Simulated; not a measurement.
# Simulated STM of Ti2CF2 MXene, 3 layers, AA

What would an STM show on Ti2CF2 MXene, 3 layers, AA at several biases?

Main program and level: unnamed code; plane-wave DFT, PBE-D4, built-in PAW, in the first sound run; inputs show where later runs differ.

This is a report of a sequence of runs, with most program output left out.

### 1. Starting point

The cell holds 15 atoms: 6 F, 6 Ti and 3 C. Its edges and angles: a = 3.100 Å, b = 3.100 Å, c = 67.427 Å, α = 90.0°, β = 90.0°, γ = 120.0°. Vacuum lies along c.

### 2. Relaxation

The starting cell is a guess, so the in-plane lattice and the atoms are relaxed first, with the slab cut off from its images along the normal.

Contents of input.yaml:

```yaml
crystal:
  lattice:
    - [3.10024, 0.0, 0.0]
    - [-1.55012, 2.6848865978, 0.0]
    - [0.0, 0.0, 67.4265027275]
  atoms:
    - { symbol: F, position: [0.3333333333, 0.6666666667, 0.3648417018] }
    - { symbol: Ti, position: [0.6666666667, 0.3333333333, 0.3784042968], spin: 1.0 }
    - { symbol: C, position: [0.0, 0.0, 0.3965466007] }
    - { symbol: Ti, position: [0.3333333333, 0.6666666667, 0.4146889047], spin: 1.0 }
    - { symbol: F, position: [0.6666666667, 0.3333333333, 0.4282514997] }
    - { symbol: F, position: [0.3333333333, 0.6666666667, 0.4682951011] }
    - { symbol: Ti, position: [0.6666666667, 0.3333333333, 0.4818576961], spin: -1.0 }
    - { symbol: C, position: [0.0, 0.0, 0.5] }
    - { symbol: Ti, position: [0.3333333333, 0.6666666667, 0.5181423039], spin: -1.0 }
    - { symbol: F, position: [0.6666666667, 0.3333333333, 0.5317048989] }
    - { symbol: F, position: [0.3333333333, 0.6666666667, 0.5717485003] }
    - { symbol: Ti, position: [0.6666666667, 0.3333333333, 0.5853110953], spin: 1.0 }
    - { symbol: C, position: [0.0, 0.0, 0.6034533993] }
    - { symbol: Ti, position: [0.3333333333, 0.6666666667, 0.6215957032], spin: 1.0 }
    - { symbol: F, position: [0.6666666667, 0.3333333333, 0.6351582982] }
  periodic: [true, true, false]
magnetization:
  spin_polarized: true
kpoints:
  mp_grid: { grid: [10, 10, 1] }
hamiltonian:
  xc: pbe
  dispersion: d4
scf:
  occupations: { method: fermi_dirac, width: 0.05 }
  convergence: { dr2_threshold: 1.0e-09 }
relax:
  f_tol: 0.015
  max_steps: 90
  cell: {}
output:
  write_potential: true
  write_density: true
  volumetric_format: npy
```

On the command line:

```console
dft run input.yaml --threads 4 --pin off --max-ram 6144MiB --backend cpu --events-out ev --progress --plain --runs-dir out
```

Wall time 5.6 min (4 threads of Intel Xeon Platinum 8259CL at 2.50GHz (Skylake/Cascade Lake), shared host); peak memory 2.1 GiB.

Step by step:

```
step  energy less that of the first step (eV)  largest force component (eV/Å)  volume (Å³)
   1                                   0.0000                          4.8181       561.24
   2                                  -3.5387                          1.2843       538.68
   3                                  -3.8368                          0.1353       534.30
   4                                  -3.8438                          0.0881       536.30
   5                                  -3.8537                          0.0340       540.51
   6                                  -3.8553                          0.0120       540.42
   7                                  -3.8560                          0.0078       540.06
  8*                                  -3.8394                          0.0086       540.06
   9                                  -3.8401                          0.0045       539.49
 10*                                  -3.8396                          0.0044       539.49
  11                                  -3.8397                          0.0006       539.43
 12*                                  -3.8396                          0.0006       539.43
```

Relaxation steps marked * repeat the geometry before them on a plane-wave basis chosen anew for their cell, so energy and pressure can jump there.

Forces are held to the 12 operations that the run works with; a distortion that breaks them can't arise in this run.

```
cell as run  before  after  change
      a (Å)   3.100  3.039  -2.0 %
      b (Å)   3.100  3.039  -2.0 %
```

The atoms that moved most (Å, along periodic axes as changes of fractional coordinates times the final cell, across vacuum about the mean position):

```
atom     dx     dy      dz  length
  F1  0.000  0.000  -0.497   0.497
 F15  0.000  0.000   0.497   0.497
 Ti4  0.000  0.000  -0.333   0.333
Ti12  0.000  0.000   0.333   0.333
  F6  0.000  0.000  -0.246   0.246
 F10  0.000  0.000   0.246   0.246
  C3  0.000  0.000  -0.245   0.245
 C13  0.000  0.000   0.245   0.245
```

Numbers from this step:

```yaml
energy_at_zero_smearing: -20619.8468 eV
```

The lattice constant a goes from 3.100 to 3.039 Å.

### 3. Band densities for the images

This step: plane-wave DFT, PBE-D4, built-in PAW; Tersoff-Hamann images.

In the Tersoff-Hamann model the current follows the density of the states between the Fermi level and the bias, at the tip's place. That density is a faint tail, so the mesh is dense, empty bands are added and converged tightly, and narrow windows give the spectrum.

The cell differs from the one that the last finished run ended in (c 67.427 → 36.220 Å).

Contents of input.yaml:

```yaml
crystal:
  lattice:
    - [3.0394014612, 0.0, 0.0]
    - [-1.5197007306, 2.6321988777, 0.0]
    - [0.0, 0.0, 36.2198617015]
  atoms:
    - { symbol: F, position: [0.3333333333, 0.6666666667, 0.2346778701] }
    - { symbol: Ti, position: [0.6666666667, 0.3333333333, 0.2693237473] }
    - { symbol: C, position: [0.0, 0.0, 0.3006591914] }
    - { symbol: Ti, position: [0.3333333333, 0.6666666667, 0.3319864868] }
    - { symbol: F, position: [0.6666666667, 0.3333333333, 0.3664849381] }
    - { symbol: F, position: [0.3333333333, 0.6666666667, 0.4341763859] }
    - { symbol: Ti, position: [0.6666666667, 0.3333333333, 0.4686739107] }
    - { symbol: C, position: [0.0, 0.0, 0.5] }
    - { symbol: Ti, position: [0.3333333333, 0.6666666667, 0.5313260893] }
    - { symbol: F, position: [0.6666666667, 0.3333333333, 0.5658236141] }
    - { symbol: F, position: [0.3333333333, 0.6666666667, 0.6335150619] }
    - { symbol: Ti, position: [0.6666666667, 0.3333333333, 0.6680135132] }
    - { symbol: C, position: [0.0, 0.0, 0.6993408086] }
    - { symbol: Ti, position: [0.3333333333, 0.6666666667, 0.7306762527] }
    - { symbol: F, position: [0.6666666667, 0.3333333333, 0.7653221299] }
kpoints:
  mp_grid: { grid: [24, 24, 1] }
hamiltonian:
  xc: pbe
  dispersion: d4
scf:
  occupations: { method: fermi_dirac, width: 0.05 }
  convergence: { dr2_threshold: 1.0e-09 }
  n_extra_bands: 24
efield:
  axis: 3
  dipole_correction: true
  ramp_position: 0.97
  ramp_width: 0.06
output:
  band_densities:
    - { e_range: [-0.8, 0] }
    - { e_range: [-2.0, 0] }
    - { e_range: [-3.0, 0] }
    - { e_range: [0, 0.8] }
    - { e_range: [0, 2.0] }
    - { e_range: [0, 3.0] }
    - { e_range: [-3.0, -2.8] }
    - { e_range: [-2.8, -2.6] }
    - { e_range: [-2.6, -2.4] }
    - { e_range: [-2.4, -2.2] }
    - { e_range: [-2.2, -2.0] }
    - { e_range: [-2.0, -1.8] }
    - { e_range: [-1.8, -1.6] }
    - { e_range: [-1.6, -1.4] }
    - { e_range: [-1.4, -1.2] }
    - { e_range: [-1.2, -1.0] }
    - { e_range: [-1.0, -0.8] }
    - { e_range: [-0.8, -0.6] }
    - { e_range: [-0.6, -0.4] }
    - { e_range: [-0.4, -0.2] }
    - { e_range: [-0.2, 0.0] }
    - { e_range: [0.0, 0.2] }
    - { e_range: [0.2, 0.4] }
    - { e_range: [0.4, 0.6] }
    - { e_range: [0.6, 0.8] }
    - { e_range: [0.8, 1.0] }
    - { e_range: [1.0, 1.2] }
    - { e_range: [1.2, 1.4] }
    - { e_range: [1.4, 1.6] }
    - { e_range: [1.6, 1.8] }
    - { e_range: [1.8, 2.0] }
    - { e_range: [2.0, 2.2] }
    - { e_range: [2.2, 2.4] }
    - { e_range: [2.4, 2.6] }
    - { e_range: [2.6, 2.8] }
    - { e_range: [2.8, 3.0] }
  band_residual_tolerance: 0.0001
  dos: { projected: true, e_range: [-5, 4] }
  write_potential: true
  write_density: true
  volumetric_format: npy
basis:
  ecutwfc: "600 eV"
```

It took 2.4 min on 4 threads; peak memory 3.1 GiB.

This step gave:

* energy at zero smearing: -20619.8778 eV
* work function, upper face: 4.803 eV
* dipole along the normal: -8.09e-7 e·Å
* decay constant at -0.8 V: 1.343 Å⁻¹
* decay constant at -2 V: 1.387 Å⁻¹
* decay constant at -3 V: 1.388 Å⁻¹
* decay constant at +0.8 V: 1.157 Å⁻¹
* decay constant at +2 V: 1.038 Å⁻¹
* decay constant at +3 V: 0.8669 Å⁻¹

Tip height over the top atom over a1 and a2. Constant current at the density 2.873e-06 e/Å^3, sample bias +0.8 V.

Ten even steps from '0' (2.90 Å) to '9' (3.10 Å):
```
2222233344444444433322222
2222223333333333332222222
2222222222222222222222222
2222222211111122222222333
3322211111111111222333333
3332211000000112233344444
4332210000000122334445544
4432110000001123445555555
5432110000011234556666665
5432110000112345667777766
5432110001123456677777766
5432110011234567788888776
5432111112345678889988876
5432211223456788999998876
5432212234567889999998876
5432222345667899999998766
4332223345678899999988765
4322223456778999999987765
3322233456778999999877654
3222234456778899988776544
2222234556778888887765543
2222334556777888777655433
2222334456667777666544332
2222334455666666655443322
2222233445555555544332222
```
Columns: a1 from 0 to 0.96; rows upwards: a2 from 0 to 0.96.

Tip height over the top atom over a1 and a2. Constant current at the density 1.899e-06 e/Å^3, sample bias +2 V.

Ten even steps from '_' (4.495 Å) to '@' (4.514 Å):
```
____________......::::::::::::::......____________
____________........::::::::........______________
____________......................________________
____________....................__________________
____________..................____________________
..................................................
........................................::::::::..
::................................::::::::::::::::
::::..........................::::----------------
--::::....................::::------==========----
--::::..................::::----====++++++++====--
--::::................::::--====++**********++====
--::::..............::::--==++++**########**++++==
--::................::--==++****##%%%%%%##****++==
--::......__......::----==++**##%%@@@@%%##**++==--
::......____......::--==++**##%%@@@@@@%%##**++==--
::....______....::----==**##%%@@@@@@@@%%##**==----
....________....::--==++**##%%@@@@@@%%##**++==--::
..__________....::--==++**##%%%%%%%%##**++==--::..
____________..::::--==++**##########**++==--::::..
____________..::::--==++************++==--::::..__
____________..::::--====++++**++++====--::::..____
____________..::::----====++++====----::::..______
____________....::------======------::....________
____________....::::------------::::....__________
```
Columns: a1 from 0 to 0.96; rows upwards: a2 from 0 to 0.96.

Tip height over the top atom over a1 and a2. Constant current at the density 2.313e-08 e/Å^3, sample bias -2 V.

Values in Å, 12 rows by 16 columns, each cell a mean:
```
4.507 4.505 4.501 4.496 4.491 4.487 4.485 4.483 4.483 4.486 4.489 4.494 4.498 4.503 4.506 4.508
4.504 4.499 4.492 4.484 4.476 4.470 4.467 4.466 4.469 4.475 4.481 4.490 4.497 4.503 4.507 4.507
4.501 4.492 4.481 4.471 4.462 4.456 4.453 4.456 4.462 4.472 4.482 4.493 4.501 4.507 4.509 4.507
4.497 4.486 4.473 4.461 4.452 4.448 4.449 4.455 4.465 4.478 4.490 4.502 4.509 4.513 4.512 4.507
4.495 4.482 4.468 4.457 4.451 4.450 4.454 4.465 4.477 4.492 4.504 4.514 4.519 4.520 4.516 4.508
4.494 4.481 4.469 4.461 4.457 4.461 4.468 4.481 4.494 4.509 4.519 4.526 4.528 4.526 4.519 4.509
4.494 4.484 4.474 4.470 4.471 4.477 4.487 4.500 4.512 4.524 4.532 4.536 4.535 4.530 4.520 4.509
4.497 4.488 4.483 4.482 4.486 4.494 4.504 4.515 4.525 4.535 4.539 4.540 4.536 4.529 4.518 4.508
4.500 4.495 4.493 4.495 4.500 4.507 4.515 4.524 4.531 4.537 4.539 4.537 4.532 4.525 4.515 4.508
4.504 4.502 4.502 4.504 4.508 4.514 4.519 4.525 4.529 4.531 4.531 4.528 4.523 4.518 4.512 4.507
4.506 4.506 4.507 4.508 4.510 4.512 4.514 4.517 4.518 4.518 4.518 4.516 4.513 4.511 4.509 4.507
4.508 4.508 4.506 4.505 4.504 4.503 4.503 4.502 4.502 4.502 4.503 4.504 4.504 4.505 4.507 4.508
```
Columns: a1 from 0 to 0.96; rows upwards: a2 from 0 to 0.96.

Tip height over the top atom over a1 and a2. Constant current at the density 1.583e-06 e/Å^3, sample bias -3 V.

Ten even steps from '_' (2.84 Å) to '@' (3.12 Å):
```
======================++++++======================
==================================================
========------------------------------============
======------::::::::::::::::::::------============
======----::::..............::::----======++++++++
++====--::::....________....::::--====++++++++++++
++====--::....__________....::--====++++********++
++====--::..____________..::--====++**************
++====--::..__________..::--====++****########****
++====--::..________..::--====++**##############**
++++==--::..______..::--==++++**####%%%%%%%%####**
**++==--::........::--==++****##%%%%%%%%%%%%%%##**
**++==--::......::--==++****##%%%%@@@@@@@@%%%%##**
++====--::::::::--====++**##%%%%@@@@@@@@@@%%%%##**
++====--::::::--====++**##%%%%@@@@@@@@@@@@%%%%##**
++====--------====++**##%%%%@@@@@@@@@@@@@@%%%%##**
++====------====++**####%%@@@@@@@@@@@@@@@@%%####**
++====----====++****##%%%%@@@@@@@@@@@@@@%%%%##****
++==========++++**####%%%%@@@@@@@@@@@@%%%%####**++
============++****####%%%%@@@@@@@@@@%%%%####****++
==========++++****####%%%%%%%%%%%%%%%%####****++++
==========++++****######%%%%%%%%%%######****++++==
==========++++******################******++++====
==========++++++**********************++++++======
============++++++++++++****++++++++++++==========
```
Columns: a1 from 0 to 0.96; rows upwards: a2 from 0 to 0.96.

Density over a1 and a2. Constant height 4.5 Å over the top atom, sample bias +0.8 V.

Values in units of 1e-8 e/Å³, 12 rows by 16 columns, each cell a mean:
```
8.7 8.7 8.7 8.7 8.7 8.8 8.8 8.8 8.8 8.8 8.7 8.7 8.7 8.7 8.7 8.7
8.7 8.7 8.7 8.7 8.7 8.7 8.7 8.7 8.7 8.7 8.7 8.7 8.7 8.7 8.7 8.7
8.7 8.7 8.7 8.6 8.6 8.6 8.6 8.6 8.6 8.6 8.7 8.7 8.7 8.8 8.8 8.8
8.8 8.7 8.7 8.6 8.6 8.6 8.6 8.6 8.6 8.7 8.8 8.8 8.9 8.9 8.9 8.9
8.8 8.8 8.7 8.6 8.6 8.6 8.6 8.7 8.7 8.8 8.9 9.0 9.0 9.0 9.0 8.9
8.9 8.8 8.7 8.6 8.6 8.6 8.7 8.8 8.9 9.0 9.1 9.2 9.2 9.2 9.1 9.0
8.9 8.8 8.7 8.6 8.6 8.7 8.8 8.9 9.0 9.2 9.3 9.3 9.3 9.3 9.1 9.0
8.8 8.7 8.7 8.7 8.7 8.8 8.9 9.1 9.2 9.3 9.4 9.4 9.3 9.2 9.1 9.0
8.8 8.7 8.7 8.7 8.8 8.9 9.0 9.1 9.3 9.4 9.4 9.4 9.3 9.1 9.0 8.9
8.7 8.7 8.7 8.7 8.8 8.9 9.0 9.1 9.2 9.3 9.3 9.2 9.1 9.0 8.9 8.8
8.7 8.7 8.7 8.7 8.8 8.9 9.0 9.1 9.1 9.1 9.1 9.0 8.9 8.8 8.8 8.7
8.7 8.7 8.7 8.7 8.8 8.8 8.9 8.9 8.9 8.9 8.9 8.8 8.8 8.7 8.7 8.7
```
Columns: a1 from 0 to 0.96; rows upwards: a2 from 0 to 0.96.

The local density of states 4 A over the top atom by energy, zero at the Fermi level; values in e/(Å³ eV):

```
energy (eV)  mean over the cell  over F (atom 15)  over Ti (atom 14)  over C (atom 13)
      -2.90              1.5e-8            1.5e-8             1.5e-8            1.5e-8
      -2.50                   0                 0                  0                 0
      -2.10                   0                 0                  0                 0
      -1.70              8.9e-9            1.3e-8             2.6e-9            1.1e-8
      -1.30              2.6e-8            3.2e-8             1.8e-8            2.8e-8
      -0.90              4.0e-8            4.7e-8             3.3e-8            4.0e-8
      -0.50              9.3e-8            1.1e-7             8.3e-8            9.2e-8
      -0.10              3.7e-8            4.6e-8             2.9e-8            3.5e-8
       0.10              1.4e-7            1.7e-7             1.3e-7            1.4e-7
       0.50              5.4e-7            5.9e-7             5.1e-7            5.2e-7
       0.90              3.6e-7            4.2e-7             3.3e-7            3.2e-7
       1.30              3.3e-7            4.0e-7             3.1e-7            2.9e-7
       1.70              1.1e-5            1.1e-5             1.1e-5            1.1e-5
       2.10              3.9e-6            4.1e-6             3.8e-6            3.8e-6
       2.50              2.5e-5            2.5e-5             2.5e-5            2.5e-5
       2.90              2.7e-5            2.7e-5             2.7e-5            2.7e-5
```

States from -2 to 0 eV. Table of planar mean of the window's density by height over the top atom:

```
height over the top atom (Å)  planar mean of the window's density (e/Å³)
                        1.50                                      1.3e-4
                        1.75                                      5.9e-5
                        2.00                                      2.8e-5
                        2.25                                      1.3e-5
                        2.50                                      6.4e-6
                        2.75                                      3.1e-6
                        3.00                                      1.5e-6
                        3.25                                      7.5e-7
                        3.50                                      3.7e-7
                        3.75                                      1.8e-7
                        4.00                                      9.1e-8
                        4.25                                      4.6e-8
                        4.50                                      2.3e-8
                        4.75                                      1.2e-8
                        5.00                                      6.0e-9
                        5.25                                      3.0e-9
                        5.50                                      1.6e-9
                        5.75                                     8.0e-10
                        6.00                                     4.1e-10
                        6.25                                     2.1e-10
                        6.50                                     1.1e-10
                        6.75                                     5.8e-11
```

Projected DOS per atom over height of the atomic layer and energy from the Fermi level. Layers: F Ti C Ti F F Ti C Ti F F Ti C Ti F from below.

Ten even steps from '_' (0.00 states/eV) to '@' (4.46 states/eV), each cell a mean:
```
__..__..____..__..____..__..__
______________________________
__..__..____..__..____..__..__
__--__--____--__--____--__--__
__@@__@@____@@__@@____@@__@@__
__@@__@@____@@__@@____@@__@@__
__..__..____..__..____..__..__
__..__..____..__..____..__..__
__..__..____..__..____..__..__
__..__..____..__..____..__..__
__..__..____..__..____..__..__
__..__..____..__..____..__..__
______________________________
______________________________
______________________________
______________________________
____..________..________..____
__..::..____..::..____..::..__
__::**::____::**::____::**::__
____..________..________..____
____::________::________::____
____..________..________..____
```
Columns: height of the atomic layer (Å) from 8.5 to 27.7 (not evenly spaced); rows upwards: energy from the Fermi level (eV) from -4.97 to 3.85.

Band density in the ca plane at fractional y = 0.333, with atoms of Ti and F within 0.2 Å of it.

Values in Å⁻³, 5 rows by 16 columns, each cell a mean:
```
0.00 0.00 0.00 0.00 0.00 0.00 0.01 0.10 0.03 0.02 0.01 0.01 0.00 0.01 0.09 0.04
0.00 0.00 0.00 0.00 0.00 0.00 0.02 0.23 0.06 0.01 0.02 0.03 0.00 0.01 0.21 0.09
0.00 0.00 0.00 0.00 0.00 0.00 0.01 0.10 0.03 0.02 0.01 0.01 0.00 0.01 0.09 0.04
0.00 0.00 0.00 0.00 0.00 0.00 0.00 0.02 0.02 0.03 0.02 0.00 0.00 0.00 0.02 0.02
0.00 0.00 0.00 0.00 0.00 0.00 0.00 0.02 0.02 0.03 0.02 0.00 0.00 0.00 0.02 0.02
```
Columns run along c (16.0 Å, from fractional 0.06 to 0.51 of the cell), rows up along a (3.0 Å). Atoms in or near the plane, at fractional coordinates: Ti at (0.27, 0.67), F at (0.37, 0.67), Ti at (0.47, 0.67).

(Continued in part 2 of 2.)

[Logs are printed without paths, hosts, clocks, repeated set-up lines and the standing remarks that a program may print on its own settings, such as how far it seeks lower states.]

[Hosts, paths, dates, database ids (printed as entryN), source tags and the programs' standing remarks are cut or masked in the printed files.]
